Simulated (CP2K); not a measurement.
# Core excitations of thieno[3,2-b]thiophene, part 2 of 2

Wanted: line positions and strengths at the C K edge of thieno[3,2-b]thiophene.

CP2K 2026.2; core excitations of thieno[3,2-b]thiophene by linear-response TDDFT with core-valence separation.

So far. Step 2 (Relaxing the start structure): The optimisation converged. Bond lengths (Å): C1–C2 1.376, C1–C8 1.423, C2–S3 1.734, S3–C4 1.731, C4–C5 1.423, C4–C8 1.405, C5–C6 1.376, C6–S7 1.734, S7–C8 1.731, C–H 1.086.

### Step 4. GW2X correction, C K edge

Level of this step: core excitations by linear-response TDDFT with core-valence separation, all-electron GAPW, PBEh(45%), GW2X correction of the core level (CP2K).

Changed: GW2X switched on. The orbitals of the earlier run with this functional and basis are copied in, so most of the SCF is skipped.

Contents of run.inp:

```
&GLOBAL
  PROJECT mol
  RUN_TYPE ENERGY
  PRINT_LEVEL LOW
  PREFERRED_DIAG_LIBRARY SCALAPACK
&END GLOBAL
&FORCE_EVAL
  &DFT
    BASIS_SET_FILE_NAME EMSL_BASIS_SETS
    POTENTIAL_FILE_NAME POTENTIAL
    AUTO_BASIS RI_XAS MEDIUM
    CHARGE 0
    &MGRID
      CUTOFF 300
      REL_CUTOFF 50
      NGRIDS 5
    &END MGRID
    &QS
      METHOD GAPW
    &END QS
    &POISSON
      PERIODIC NONE
      PSOLVER WAVELET
    &END POISSON
    &SCF
      SCF_GUESS RESTART
      EPS_SCF 1.0E-07
      MAX_SCF 60
    &END SCF
    &XC
      &XC_FUNCTIONAL
        &HYB_GGA_XC_PBEH
          _BETA 0.45
        &END HYB_GGA_XC_PBEH
      &END XC_FUNCTIONAL
      &HF
        FRACTION 0.45
        &MEMORY
          MAX_MEMORY 3600
        &END MEMORY
      &END HF
    &END XC
    &XAS_TDP
      &DONOR_STATES
        DEFINE_EXCITED BY_INDEX
        ATOM_LIST 1 2 4
        STATE_TYPES 1s 1s 1s
        N_SEARCH 16
        LOCALIZE
      &END DONOR_STATES
      TAMM_DANCOFF T
      N_EXCITED 30
      GRID C 150 200
      &KERNEL
        RI_REGION 3
        &XC_FUNCTIONAL
          &HYB_GGA_XC_PBEH
            _BETA 0.45
          &END HYB_GGA_XC_PBEH
        &END XC_FUNCTIONAL
        &EXACT_EXCHANGE
          FRACTION 0.45
        &END EXACT_EXCHANGE
      &END KERNEL
      &GW2X
      &END GW2X
    &END XAS_TDP
    &LOCALIZE
    &END LOCALIZE
  &END DFT
  &SUBSYS
    &CELL
      ABC 15 15 15
      PERIODIC NONE
    &END CELL
    &TOPOLOGY
      &CENTER_COORDINATES
      &END CENTER_COORDINATES
    &END TOPOLOGY
    &COORD
      C     1.594872   -0.140956    0.872635
      C     2.267949    0.021757   -0.316043
      S     1.214134    0.227397   -1.677156
      C    -0.187056    0.097511   -0.669914
      C    -1.594872    0.140956   -0.872635
      C    -2.267949   -0.021757    0.316043
      S    -1.214134   -0.227397    1.677156
      C     0.187056   -0.097511    0.669914
      H     2.090591   -0.282143    1.829935
      H     3.342763    0.034562   -0.472049
      H    -2.090591    0.282143   -1.829935
      H    -3.342763   -0.034562    0.472049
    &END COORD
    &KIND C
      BASIS_SET aug-cc-pVDZ
      POTENTIAL ALL
    &END KIND
    &KIND S
      BASIS_SET aug-cc-pVDZ
      POTENTIAL ALL
    &END KIND
    &KIND H
      BASIS_SET aug-cc-pVDZ
      POTENTIAL ALL
    &END KIND
  &END SUBSYS
&END FORCE_EVAL
```

Launch:

```sh
$ OMP_NUM_THREADS=2 cp2k.psmp -i run.inp -o run.out
```

Numbers of over 12 decimals in the logs are rounded to 6 here.

The program printed:

```text
 [... SCF ...]
 Total energy:                                             -1026.973315
 [...]
  # Start of calculations for donor state of type 1s for atom   2 of kind C
    The following localized MO(s) have been associated with the donor state(s)
    based on the overlap with the components of a minimal STO basis:
                                             Spin   MO index     overlap(sum)
                                                1          3          0.98194
    The next best overlap for spin 1 is 0.00000 for MO with index    1
    Mulliken population analysis retricted to the associated MO(s) yields:
                                                  Spin  MO index     charge
                                                     1         3      0.981
    - GW2X correction for donor MO with spin  1 and MO index    3:
                             iteration                convergence (eV)
                                     1                       11.185761
                                     2                        2.820444
                                     3                        0.061907
                                     4                        0.000025
      Final GW2X shift for this donor MO (eV):   5.033930
    Calculations done:
    First singlet XAS excitation energy (eV):                286.900468
    Ionization potentials for XPS (GW2X):                    292.053472
  # Start of calculations for donor state of type 1s for atom   4 of kind C
    The following localized MO(s) have been associated with the donor state(s)
    based on the overlap with the components of a minimal STO basis:
                                             Spin   MO index     overlap(sum)
                                                1          5          0.97612
    The next best overlap for spin 1 is 0.00000 for MO with index    1
    Mulliken population analysis retricted to the associated MO(s) yields:
                                                  Spin  MO index     charge
                                                     1         5      0.974
    - GW2X correction for donor MO with spin  1 and MO index    5:
                             iteration                convergence (eV)
[...]
Final GW2X shift for this donor MO (eV):   4.795309
    Calculations done:
    First singlet XAS excitation energy (eV):                287.281765
    Ionization potentials for XPS (GW2X):                    291.798704
  # Computing the RI 3-center Exchange integrals for batch    2(/   2) of 1 atoms of kind: C
  # Start of calculations for donor state of type 1s for atom   1 of kind C
    The following localized MO(s) have been associated with the donor state(s)
    based on the overlap with the components of a minimal STO basis:
                                             Spin   MO index     overlap(sum)
                                                1          7          0.97920
    The next best overlap for spin 1 is 0.00000 for MO with index    1
    Mulliken population analysis retricted to the associated MO(s) yields:
                                                  Spin  MO index     charge
                                                     1         7      0.978
    - GW2X correction for donor MO with spin  1 and MO index    7:
                             iteration                convergence (eV)
[...]
3                        0.035573
                                     4                        0.000008
      Final GW2X shift for this donor MO (eV):   5.499738
    Calculations done:
    First singlet XAS excitation energy (eV):                287.343471
    Ionization potentials for XPS (GW2X):                    292.016475
  !===========================================================================!
  !     End of TDDFPT driven X-rays absorption spectroscopy calculations      !
  !===========================================================================!
 ENERGY| Total FORCE_EVAL ( QS ) energy [hartree]          -1024.577623
```

Run time: 64 s. Hardware: 2 threads of Arm Neoverse V1, shared host; peak memory 3.4 GiB; 1.9 min of CPU time.

The closing ENERGY line (-1024.578 Ha) differs from the SCF total energy (-1026.973 Ha); it is printed after the GW2X step and isn't used here.

Against PBEh(45%) in aug-cc-pVDZ, the leading lines move by +5.50 eV (C1, to 287.34), +5.03 eV (C2, to 286.90) and +4.79 eV (C4, to 287.28).

```csv
atom,GW2X shift (eV),core ionisation energy (eV),leading line (eV),term value (eV)
C1,5.50,292.02,287.34,4.68
C2,5.03,292.05,286.90,5.15
C4,4.80,291.80,287.28,4.52
```

### Step 5. Another basis, C K edge

Changed: basis from aug-cc-pVDZ to 6-31G*.

Contents of run.inp:

```
&GLOBAL
  PROJECT mol
  RUN_TYPE ENERGY
  PRINT_LEVEL LOW
  PREFERRED_DIAG_LIBRARY SCALAPACK
&END GLOBAL
&FORCE_EVAL
  &DFT
    BASIS_SET_FILE_NAME EMSL_BASIS_SETS
    POTENTIAL_FILE_NAME POTENTIAL
    AUTO_BASIS RI_XAS MEDIUM
    CHARGE 0
    &MGRID
      CUTOFF 300
      REL_CUTOFF 50
      NGRIDS 5
    &END MGRID
    &QS
      METHOD GAPW
    &END QS
    &POISSON
      PERIODIC NONE
      PSOLVER WAVELET
    &END POISSON
    &SCF
      SCF_GUESS ATOMIC
      EPS_SCF 1.0E-07
      MAX_SCF 60
    &END SCF
    &XC
      &XC_FUNCTIONAL
        &HYB_GGA_XC_PBEH
          _BETA 0.45
        &END HYB_GGA_XC_PBEH
      &END XC_FUNCTIONAL
      &HF
        FRACTION 0.45
        &MEMORY
          MAX_MEMORY 3600
        &END MEMORY
      &END HF
    &END XC
    &XAS_TDP
      &DONOR_STATES
        DEFINE_EXCITED BY_INDEX
        ATOM_LIST 1 2 4
        STATE_TYPES 1s 1s 1s
        N_SEARCH 16
        LOCALIZE
      &END DONOR_STATES
      TAMM_DANCOFF T
      N_EXCITED 30
      GRID C 150 200
      &KERNEL
        RI_REGION 3
        &XC_FUNCTIONAL
          &HYB_GGA_XC_PBEH
            _BETA 0.45
          &END HYB_GGA_XC_PBEH
        &END XC_FUNCTIONAL
        &EXACT_EXCHANGE
          FRACTION 0.45
        &END EXACT_EXCHANGE
      &END KERNEL
    &END XAS_TDP
    &LOCALIZE
    &END LOCALIZE
  &END DFT
  &SUBSYS
    &CELL
      ABC 15 15 15
      PERIODIC NONE
    &END CELL
    &TOPOLOGY
      &CENTER_COORDINATES
      &END CENTER_COORDINATES
    &END TOPOLOGY
    &COORD
      C     1.594872   -0.140956    0.872635
      C     2.267949    0.021757   -0.316043
      S     1.214134    0.227397   -1.677156
      C    -0.187056    0.097511   -0.669914
      C    -1.594872    0.140956   -0.872635
      C    -2.267949   -0.021757    0.316043
      S    -1.214134   -0.227397    1.677156
      C     0.187056   -0.097511    0.669914
      H     2.090591   -0.282143    1.829935
      H     3.342763    0.034562   -0.472049
      H    -2.090591    0.282143   -1.829935
      H    -3.342763   -0.034562    0.472049
    &END COORD
    &KIND C
      BASIS_SET 6-31G*
      POTENTIAL ALL
    &END KIND
    &KIND S
      BASIS_SET 6-31G*
      POTENTIAL ALL
    &END KIND
    &KIND H
      BASIS_SET 6-31G*
      POTENTIAL ALL
    &END KIND
  &END SUBSYS
&END FORCE_EVAL
```

The program printed:

```text
 [... SCF ...]
 Total energy:                                             -1026.896283
 [...]
  # Start of calculations for donor state of type 1s for atom   2 of kind C
    The following localized MO(s) have been associated with the donor state(s)
    based on the overlap with the components of a minimal STO basis:
                                             Spin   MO index     overlap(sum)
                                                1          6          0.99783
[...]
Mulliken population analysis retricted to the associated MO(s) yields:
                                                  Spin  MO index     charge
                                                     1         8      0.998
    Calculations done:
    First singlet XAS excitation energy (eV):                281.889400
  !===========================================================================!
  !     End of TDDFPT driven X-rays absorption spectroscopy calculations      !
  !===========================================================================!
 ENERGY| Total FORCE_EVAL ( QS ) energy [hartree]          -1026.896283
```

The job ended after 63 s (2 threads; peak memory 1.9 GiB; 1.7 min of CPU time).

Against PBEh(45%) in aug-cc-pVDZ, the leading lines move by +0.05 eV (C1, to 281.89), -0.04 eV (C2, to 281.83) and +0.04 eV (C4, to 282.53). The next line of C1 over the strength cut lies 2.44 eV higher, against 2.37.

```csv
atom,energy (eV),states,"strength, one atom"
"C1 (bonded to 2 C and H), 2 alike",281.89,1,0.0442
,284.33,1,0.0099
,285.19,1,0.0130
,285.35,1,0.0067
"C2 (bonded to C, S and H), 2 alike",281.83,1,0.0489
,284.23,1,0.0355
,285.97,1,0.0015
,286.18,1,0.0177
"C4 (bonded to 2 C and S), 2 alike",282.53,1,0.0425
,284.24,1,0.0335
,284.91,1,0.0113
,285.89,1,0.0106
```

### Step 6. The C K edge level by level

```csv
level,exact exchange (%),C1 (eV),C2 (eV),C4 (eV)
PBEh(45%),45,281.84,281.87,282.49
PBEh(45%) + GW2X,45,287.34,286.90,287.28
```

Leading lines.

### Step 7. What came out

- C 1s ionisation energy, PBEh(45%) + GW2X: C1 292.02, C2 292.05 and C4 291.80 eV
- C K edge, leading lines, PBEh(45%) + GW2X: C1 287.34 eV, C2 286.90 eV and C4 287.28 eV

**Reading.** At PBEh(45%) + GW2X the leading lines run from C2 (bonded to C, S and H) to C1 (bonded to 2 C and H) over 0.44 eV. Lines are vertical, at one geometry, with no vibrational structure. GW2X ionisation energies and lines can be off by 1 to 2 eV either way, and a good line position may hide errors that cancel. These values hold no scalar relativity, about 0.1 eV for C 1s. Rydberg lines, and the discretised continuum above threshold, depend on the basis and the box.

[Banner, clock and machine lines of the logs are left out without a mark of their own.]

[Logs are printed without paths, hosts, clocks, repeated set-up lines and the standing remarks that a program may print on its own settings, such as how far it seeks lower states.]

[Hosts, paths, dates, database ids (printed as entryN), source tags and the programs' standing remarks are cut or masked in the printed files.]
